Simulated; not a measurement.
# 1T-ZrSSe bilayer, AA: dipole of the cell against applied field, fitted and tested on a withheld row

System: 1T-ZrSSe bilayer, AA, 2 Se, 2 Zr and 2 S in the cell. Cell as run: a = 3.694, b = 3.694, c = 26.960 Å, angles 90.0, 90.0, 120.0°, 6 atoms. From the study “1T-ZrSSe bilayer (AA) in a perpendicular field”.

Method: plane-wave DFT, PBE-D3(BJ), built-in PAW; response to a field along the normal, atoms held. The program's warnings: xc potential rough in thin density. Semilocal functionals give gaps that are too small, and excitons are not included. Spin-orbit coupling is left out.

The table, with one value held back:

```csv
applied field (V/Å),dipole of the cell (e·Å)
-0.1,-0.0641
0,0.0018
0.1,?
0.2,0.1336
0.3,0.1997
```

Fit the rows given and predict the dipole of the cell at applied field = 0.1 V/Å.

**Law.** In a weak field the induced dipole is proportional to the field, so the points should lie on a straight line whose intercept is the permanent dipole. In symbols, p = c0 + c1 F, with dipole of the cell in e·Å.

**Fit.** Least squares on 4 rows: the means are 0.1 for F and 0.06775 for the value; the sums about the means are Sxx = 0.1 and Sxy = 0.06594. So c1 = Sxy/Sxx = 0.6594 and c0 = 0.06775 − c1 × 0.1 = 0.00181.

```csv
applied field (V/Å),computed,fit,computed − fit
-0.1,-0.0641,-0.06413,0.00003
0,0.0018,0.00181,-0.00001
0.2,0.1336,0.13369,-0.00009
0.3,0.1997,0.19963,0.00007
```

The slope, 0.659 e Å²/V, is the response of the cell; times 14.40 eV Å it is a polarisability volume α of 9.5 Å³. Over the cell's area of 11.82 Å², 4πα/A = 10.1 Å, which in a slab model is d (1 − 1/ε).

**Prediction.** At applied field = 0.1 V/Å the law predicts 0.06775 e·Å. The computed value is 0.0677 e·Å, within one unit of its last digit of the prediction. The row lies between fitted rows, so this is an interpolation. The miss is of the size of the rounding of the printed values.

Wall times in the study that this comes from, which may hold more runs than are used here (PBE-D3(BJ), ZrSeS, 6 atoms, k-mesh 12×12×1, cutoff 420 eV), all on 2 threads of Intel Xeon at 2.50GHz (Skylake/Cascade Lake), shared host:

| run | runs | wall time |
| --- | --- | --- |
| SCF, bands and DOS | 1 | 53 s |
| SCF and bands | 4 | 56 to 60 s each |

[Logs are printed without paths, hosts, clocks, repeated set-up lines and the standing remarks that a program may print on its own settings, such as how far it seeks lower states.]

[Hosts, paths, dates, database ids (printed as entryN), source tags and the programs' standing remarks are cut or masked in the printed files.]

[Maps of the electrostatic potential energy from the program leave out the sawtooth potential of an applied field or a dipole correction, so their vacuum need not be flat; planar profiles and work functions include it.]
